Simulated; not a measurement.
**The stack of Zr2CF2 MXene under 2H-MoSe2, shifted by two thirds of the diagonal between two gates**

Aim: screening and gap of the neutral stack of Zr2CF2 MXene under 2H-MoSe2, shifted by two thirds of the diagonal between oppositely charged gates.

Program: an electronic-structure code. Level of theory: plane-wave DFT, PBE-D3(BJ), built-in PAW, in the first sound run; inputs show where later runs differ. Results are calculated unless marked as measured.

This is a report of a sequence of runs, with most program output left out.

## 1. The starting structure

The cell holds 8 atoms: 2 F, 2 Zr, 1 C, 2 Se and 1 Mo. Its edges and angles: a = 3.304 Å, b = 3.304 Å, c = 53.022 Å, α = 90.0°, β = 90.0°, γ = 120.0°. Regions: layer 1: Zr2CF2 MXene, 5 atoms (2 F, 2 Zr and 1 C); layer 2: 2H-MoSe2, 3 atoms (2 Se and 1 Mo). Vacuum lies along c.

## 2. Relaxing the slab

The starting cell is a guess, so the in-plane lattice and the atoms are relaxed first, with the slab cut off from its images along the normal.

Contents of input.yaml:

```yaml
crystal:
  lattice:
    - [3.3045, 0.0, 0.0]
    - [-1.65225, 2.8617809468, 0.0]
    - [0.0, 0.0, 53.0217460784]
  atoms:
    - { symbol: F, position: [0.3333333333, 0.6666666667, 0.3960639087] }
    - { symbol: Zr, position: [0.6666666667, 0.3333333333, 0.414878631] }
    - { symbol: C, position: [0.0, 0.0, 0.439354471] }
    - { symbol: Zr, position: [0.3333333333, 0.6666666667, 0.4638303111] }
    - { symbol: F, position: [0.6666666667, 0.3333333333, 0.4826450334] }
    - { symbol: Se, position: [0.0, 0.0, 0.5373395731] }
    - { symbol: Mo, position: [0.6666666667, 0.3333333333, 0.5706378322] }
    - { symbol: Se, position: [0.0, 0.0, 0.6039360913] }
  periodic: [true, true, false]
kpoints:
  mp_grid: { grid: [12, 12, 1] }
hamiltonian:
  xc: pbe
  dispersion: d3bj
scf:
  occupations: { method: fermi_dirac, width: 0.05 }
  convergence: { dr2_threshold: 1.0e-09 }
relax:
  f_tol: 0.004
  max_steps: 90
  cell: {}
output:
  write_potential: true
  write_density: true
  volumetric_format: npy
```

The run is started by

```bash
> dft run input.yaml --threads 4 --pin off --max-ram 6144MiB --backend cpu --events-out ev --progress --plain --runs-dir out
```

Run time: 3.4 min. Hardware: 4 threads of Arm Neoverse V1, shared host; peak memory 1.2 GiB; 13 min of CPU time.

This run has no spin polarisation, although Mo can carry a moment.

Step by step:

```
step  energy less that of the first step (eV)  largest force component (eV/Å)  volume (Å³)
   1                                   0.0000                          4.0671       501.41
   2                                  -0.8998                          1.5537       497.49
   3                                  -1.1070                          0.6408       486.02
   4                                  -1.1436                          0.1004       499.44
   5                                  -1.1436                          0.0999       499.42
   6                                  -1.1502                          0.0788       493.45
   7                                  -1.1517                          0.0640       494.69
   8                                  -1.1524                          0.0060       494.68
   9                                  -1.1524                          0.0041       494.75
  10                                  -1.1524                          0.0008       494.77
 11*                                  -1.1501                          0.0012       494.77
```

Relaxation steps marked * repeat the geometry before them on a plane-wave basis chosen anew for their cell, so energy and pressure can jump there.

Forces are held to the 6 operations that the run works with; a distortion that breaks them can't arise in this run.

```
cell as run  before  after  change
      a (Å)   3.304  3.283  -0.7 %
      b (Å)   3.304  3.283  -0.7 %
```

The atoms that moved most (Å, along periodic axes as changes of fractional coordinates times the final cell, across vacuum about the mean position):

```
atom     dx     dy      dz  length
  F1  0.000  0.000  -0.284   0.284
  F5  0.000  0.000   0.246   0.246
 Se6  0.000  0.000   0.118   0.118
 Zr4  0.000  0.000  -0.078   0.078
 Se8  0.000  0.000  -0.067   0.067
 Zr2  0.000  0.000   0.054   0.054
 Mo7  0.000  0.000   0.024   0.024
  C3  0.000  0.000  -0.012   0.012
```

Numbers from this step:

| Property | Result |
| --- | --- |
| energy at zero smearing | -26139.5739 eV |

The lattice constant a goes from 3.304 to 3.283 Å.

## 3. Gated layer, displacement field 0

The slab is cut off from its images along the normal. Two sheets of opposite charge stand for the gates, so the stack stays neutral in a displacement field; barriers ahead of the sheets keep electrons from leaking to them. The uncharged case sets the zero.

The cell differs from the one that the last finished run ended in (c 53.022 → 52.239 Å).

Contents of input.yaml:

```yaml
crystal:
  lattice:
    - [3.2825249796, 0.0, 0.0]
    - [-1.6412624898, 2.8427500209, 0.0]
    - [0.0, 0.0, 52.238887841]
  atoms:
    - { symbol: F, position: [0.3333333333, 0.6666666667, 0.3924279564] }
    - { symbol: Zr, position: [0.6666666667, 0.3333333333, 0.4179923122] }
    - { symbol: C, position: [0.0, 0.0, 0.4415705708] }
    - { symbol: Zr, position: [0.3333333333, 0.6666666667, 0.4651488442] }
    - { symbol: F, position: [0.6666666667, 0.3333333333, 0.4904540381] }
    - { symbol: Se, position: [0.0, 0.0, 0.543524934] }
    - { symbol: Mo, position: [0.6666666667, 0.3333333333, 0.5755166346] }
    - { symbol: Se, position: [0.0, 0.0, 0.6075720436] }
  periodic: [true, true, false]
  symmetry: { detect: true }
kpoints:
  mp_grid: { grid: [24, 24, 1] }
  band_path:
    path: [[0, 0, 0], [0.5, 0, 0], [0.33333333, 0.33333333, 0], [0, 0, 0]]
    npoints: 16
hamiltonian:
  xc: pbe
  dispersion: d3bj
scf:
  occupations: { method: fermi_dirac, width: 0.05 }
  convergence: { dr2_threshold: 1.0e-10 }
output:
  forces: true
  eigenvalues: true
  dos: { projected: true, e_range: [-3, 3], de: 0.01 }
  write_potential: true
  write_density: true
  volumetric_format: npy
  elf: true
external_charges:
  - { charge: 0, barrier: 10, axis: 3, height: 34.239, sigma: 0.25 }
  - { charge: 0, barrier: 10, axis: 3, height: 18.0, sigma: 0.25 }
```

Run time: 2 min. Hardware: 4 threads; peak memory 1.9 GiB; 8 min of CPU time.

This step gave:

```yaml
energy_at_zero_smearing: -26139.5331 eV
potential_beyond_the_upper_barrier_and_gate_less_the_barrier_from_the_fermi_level: 3.705 eV
```

Running mean over a fixed 2.8 Å (it still follows the layers) of the planar mean; beyond a gate it holds the 10 eV model barrier. Table of electron's electrostatic potential energy less the Fermi level by z:

```
z (Å)  electron's electrostatic potential energy less the Fermi level (eV)
    4                                                                 13.9
    6                                                                 13.9
    8                                                                 13.9
   10                                                                 13.9
   12                                                                 13.9
   14                                                                 13.9
   16                                                                 13.9
   18                                                                 8.91
   20                                                                -1.46
   22                                                                -11.3
   24                                                                -11.4
   26                                                                -2.70
   28                                                                -2.93
   30                                                                -10.6
   32                                                                -3.54
   34                                                                 7.42
   36                                                                 13.7
   38                                                                 13.7
   40                                                                 13.7
   42                                                                 13.7
   44                                                                 13.7
   46                                                                 13.7
   48                                                                 13.7
```

The density of states has structure finer than the step of the table below, so its rows give means over 0.1 eV, whole bins alone (the curve runs from -3 to 1.99 eV). Peaks (eV: height): -2.94: 4.66, -2.23: 4.15, -2.05: 5.47, 0.23: 3.36, 0.68: 16.8, 0.97: 11.8, 1.35: 8.01.

The density of states by energy, zero at the Fermi level; means over each step:

```
energy (eV)  density of states (states/eV a cell)
       -2.9                                  4.04
       -2.8                                  3.35
       -2.7                                  2.39
       -2.6                                  2.35
       -2.5                                  2.31
       -2.4                                  2.10
       -2.3                                  2.42
       -2.2                                  3.49
       -2.1                                  2.37
       -2.0                                  4.16
       -1.9                                  3.87
       -1.8                                  3.77
       -1.7                                  3.67
       -1.6                                  3.02
       -1.5                                  2.02
       -1.4                                  1.61
       -1.3                                  1.16
       -1.2                                 0.918
       -1.1                                 0.953
       -1.0                                 0.985
       -0.9                                  1.02
       -0.8                                  1.07
       -0.7                                  1.19
       -0.6                                  1.54
       -0.5                                  1.21
       -0.4                                 0.975
       -0.3                                 0.699
       -0.2                                 0.635
       -0.1                                  1.01
        0.0                                  1.33
        0.1                                  1.57
        0.2                                  2.15
        0.3                                  2.11
        0.4                                  4.22
        0.5                                  5.51
        0.6                                  6.62
        0.7                                  5.69
        0.8                                  3.13
        0.9                                  4.05
        1.0                                  8.27
        1.1                                  6.83
        1.2                                  4.67
        1.3                                  5.50
        1.4                                  4.74
        1.5                                  3.86
        1.6                                  3.69
        1.7                                  2.97
        1.8                                  2.96
        1.9                                  2.37
```

Projected DOS per atom over height of the atomic layer and energy from the Fermi level. Layers: F Zr C Zr F Se Mo Se from below.

Ten even steps from '_' (0.00 states/eV) to '@' (3.49 states/eV), each cell a mean:
```
__..__..__..::..
__..__..__..--..
__..__..__::++::
__..__..__::##::
__..__..__::@@::
__..__..__..**..
__..__..__..##::
__::__::____..__
__..__..________
__..__..________
__..__..________
__..__..________
__..__..________
__..__..________
__..__..________
____________--__
__________..++..
__________..++..
__________::::::
__________::..::
__________::::::
__________------
```
Columns: height of the atomic layer (Å) from 20.5 to 31.7 (not evenly spaced); rows upwards: energy from the Fermi level (eV) from -2.98 to 1.97.

Electronic bands along the path, in eV, zero at the Fermi level:

```
  point  band 41  band 42  band 43  band 44  band 45  band 46  band 47  band 48
      Γ    -2.40    -2.40    -1.60     0.16     0.16     0.38     1.63     1.63
halfway    -2.67    -2.64    -2.13    -1.26     0.54     1.00     1.09     1.31
      M    -3.06    -2.18    -2.02    -1.90     0.68     1.07     2.15     2.34
halfway    -3.41    -3.26    -1.54    -1.07     0.61     1.36     1.74     1.79
      K    -3.48    -3.41    -1.29     0.26     0.40     1.14     1.23     1.30
halfway    -3.01    -2.32    -2.03    -0.51    -0.15     0.33     0.96     1.06
      Γ    -2.40    -2.40    -1.60     0.16     0.16     0.38     1.63     1.63
```

Force by atom:

```
atom  x (eV/Å)  y (eV/Å)  z (eV/Å)   size
  F1     0.000     0.000     0.000  0.000
 Zr2     0.000     0.000     0.015  0.015
  C3     0.000     0.000    -0.001  0.001
 Zr4     0.000     0.000    -0.010  0.010
  F5     0.000     0.000     0.009  0.009
 Se6     0.000     0.000    -0.001  0.001
 Mo7     0.000     0.000    -0.014  0.014
 Se8     0.000     0.000    -0.120  0.120
```

Electrostatic potential energy in the ca plane at fractional y = 0.333, with atoms of Zr and F and Mo within 0.2 Å of it. With pseudopotentials it is smooth inside the atoms' cores, unlike the true potential.

Ten even steps from '0' (-69 eV) to '9' (6 eV), each cell a mean:
```
99988765467888888888999988887644678888999999
99988741025888888545899998886200268889999999
99988620004788888323699999885000168899999999
99988620015788888423799999885100168899999999
99988753246888888767899988887422478888999999
99988876678888777888999988888766788888999999
99998888888887667888999887778888887778899999
99998888888887667888999887778888887778899999
99998887788887777888999887788877887778899999
```
Columns run along c (16.0 Å, from fractional 0.36 to 0.67 of the cell; values clipped at the 3rd and 97th percentile), rows up along a (3.3 Å). Atoms in or near the plane, at fractional coordinates: Zr at (0.42, 0.67), F at (0.49, 0.67), Mo at (0.58, 0.67).

ELF in the ca plane at fractional y = 0.333, with atoms of Zr and F and Mo within 0.2 Å of it. It is the smooth field of the valence electrons, not physical close to the nuclei.

Ten even steps from '0' (0.00) to '9' (0.80), each cell a mean:
```
00011147752443111588510246653366336654310000
00000399895233115999830012333788733321000000
00000595387133227979950001225866942210000000
00000497696133116989940001224877842210000000
00000169973343113799720124543588534543100000
00133113433653221245200467774333257776521000
01355411247853342000002788886433478888752000
01356411358853353000003799887533578899863100
01244211235753221122101578886322368888642000
```
Columns run along c (16.0 Å, from fractional 0.36 to 0.67 of the cell), rows up along a (3.3 Å). Atoms in or near the plane, at fractional coordinates: Zr at (0.42, 0.67), F at (0.49, 0.67), Mo at (0.58, 0.67).

Valence density in the ca plane at fractional y = 0.333, with atoms of Zr and F and Mo within 0.2 Å of it. It is the smooth field of the valence electrons, not physical close to the nuclei.

Values in units of 1e0 e/Å³, 5 rows by 16 columns, each cell a mean:
```
0.0 0.0 0.0 0.0 0.0 0.0 0.0 0.1 1.8 1.0 0.2 0.3 1.7 0.3 0.1 0.3
0.0 0.0 0.0 0.0 0.0 0.0 0.0 0.2 3.3 2.1 0.2 0.4 7.6 0.9 0.0 0.2
0.0 0.0 0.0 0.0 0.0 0.0 0.0 0.2 1.9 1.1 0.2 0.3 1.8 0.3 0.1 0.3
0.0 0.0 0.0 0.0 0.0 0.0 0.0 0.2 0.2 0.4 0.5 0.5 0.1 0.0 0.2 0.5
0.0 0.0 0.0 0.0 0.0 0.0 0.0 0.2 0.2 0.4 0.5 0.5 0.1 0.0 0.2 0.5
```
Columns run along c (16.0 Å, from fractional 0.25 to 0.56 of the cell), rows up along a (3.3 Å). Atoms in or near the plane, at fractional coordinates: Zr at (0.42, 0.67), F at (0.49, 0.67).

There is no gap.

## 4. Gated layer, displacement field 0.905 V/nm

Edit input.yaml of step 3 so:

```diff
@@ -30,3 +30,2 @@
   eigenvalues: true
-  dos: { projected: true, e_range: [-3, 3], de: 0.01 }
   write_potential: true
@@ -34,5 +33,6 @@
   volumetric_format: npy
-  elf: true
 external_charges:
   - { charge: 0, barrier: 10, axis: 3, height: 34.239, sigma: 0.25 }
+  - { charge: -0.004666, axis: 3, height: 35.739, sigma: 0.33 }
   - { charge: 0, barrier: 10, axis: 3, height: 18.0, sigma: 0.25 }
+  - { charge: 0.004666, axis: 3, height: 16.5, sigma: 0.33 }
```

Wall time 2.1 min (4 threads); peak memory 1.6 GiB.

Numbers from this step:

```
energy at zero smearing                                                             : -26139.5325 eV
potential beyond the upper barrier and gate, less the barrier, from the Fermi level : 4.107 eV
```

Electronic bands along the path, in eV, zero at the Fermi level:

```
  point  band 41  band 42  band 43  band 44  band 45  band 46  band 47  band 48
      Γ    -2.27    -2.27    -1.48     0.16     0.16     0.38     1.76     1.76
halfway    -2.54    -2.51    -2.00    -1.26     0.67     1.10     1.13     1.38
      M    -3.06    -2.18    -1.89    -1.77     0.81     1.20     2.17     2.45
halfway    -3.41    -3.13    -1.41    -1.07     0.74     1.49     1.78     1.87
      K    -3.42    -3.35    -1.16     0.39     0.40     1.18     1.23     1.39
halfway    -2.88    -2.19    -1.90    -0.51    -0.15     0.46     1.09     1.19
      Γ    -2.27    -2.27    -1.48     0.16     0.16     0.38     1.76     1.76
```

Force by atom:

```
atom  x (eV/Å)  y (eV/Å)  z (eV/Å)   size
  F1     0.000     0.000    -0.035  0.035
 Zr2     0.000     0.000     0.054  0.054
  C3     0.000     0.000    -0.006  0.006
 Zr4     0.000     0.000     0.023  0.023
  F5     0.000     0.000    -0.023  0.023
 Se6     0.000     0.000     0.005  0.005
 Mo7     0.000     0.000    -0.022  0.022
 Se8     0.000     0.000    -0.113  0.113
```

There is no gap.

Of the bands kept, 2 cross the Fermi level on this path.

## 5. Gated layer, displacement field 1.81 V/nm

Edit input.yaml of step 4 so:

```diff
@@ -35,4 +35,4 @@
   - { charge: 0, barrier: 10, axis: 3, height: 34.239, sigma: 0.25 }
-  - { charge: -0.004666, axis: 3, height: 35.739, sigma: 0.33 }
+  - { charge: -0.009331, axis: 3, height: 35.739, sigma: 0.33 }
   - { charge: 0, barrier: 10, axis: 3, height: 18.0, sigma: 0.25 }
-  - { charge: 0.004666, axis: 3, height: 16.5, sigma: 0.33 }
+  - { charge: 0.009331, axis: 3, height: 16.5, sigma: 0.33 }
```

Elapsed: 2.1 min, on 4 threads; peak memory 1.6 GiB.

There is no gap.

## 6. Gated layer, displacement field 2.71 V/nm

Edit input.yaml of step 5 so:

```diff
@@ -35,4 +35,4 @@
   - { charge: 0, barrier: 10, axis: 3, height: 34.239, sigma: 0.25 }
-  - { charge: -0.009331, axis: 3, height: 35.739, sigma: 0.33 }
+  - { charge: -0.013997, axis: 3, height: 35.739, sigma: 0.33 }
   - { charge: 0, barrier: 10, axis: 3, height: 18.0, sigma: 0.25 }
-  - { charge: 0.009331, axis: 3, height: 16.5, sigma: 0.33 }
+  - { charge: 0.013997, axis: 3, height: 16.5, sigma: 0.33 }
```

It took 2.1 min on 4 threads; peak memory 1.6 GiB.

The electronic bands at the labelled points (eV, zero at the Fermi level):

```
  point  band 41  band 42  band 43  band 44  band 45  band 46  band 47  band 48
      Γ    -1.99    -1.99    -1.20     0.16     0.16     0.38     1.96     2.04
halfway    -2.26    -2.23    -1.72    -1.26     0.93     1.11     1.38     1.41
      M    -2.85    -2.18    -1.61    -1.49     1.09     1.48     2.19     2.71
halfway    -3.18    -2.85    -1.13    -1.07     1.02     1.75     1.80     2.13
      K    -3.42    -3.07    -0.88     0.40     0.67     1.19     1.23     1.65
halfway    -2.60    -1.91    -1.61    -0.51    -0.15     0.73     1.36     1.47
      Γ    -1.99    -1.99    -1.20     0.16     0.16     0.38     1.96     2.04
```

There is no gap.

Of the bands kept, 2 cross the Fermi level on this path.

(Continued in part 2 of 2.)

[Logs are printed without paths, hosts, clocks, repeated set-up lines and the standing remarks that a program may print on its own settings, such as how far it seeks lower states.]

[Hosts, paths, dates, database ids (printed as entryN), source tags and the programs' standing remarks are cut or masked in the printed files.]

[Maps of the electrostatic potential energy from the program leave out the sawtooth potential of an applied field or a dipole correction, so their vacuum need not be flat; planar profiles and work functions include it.]
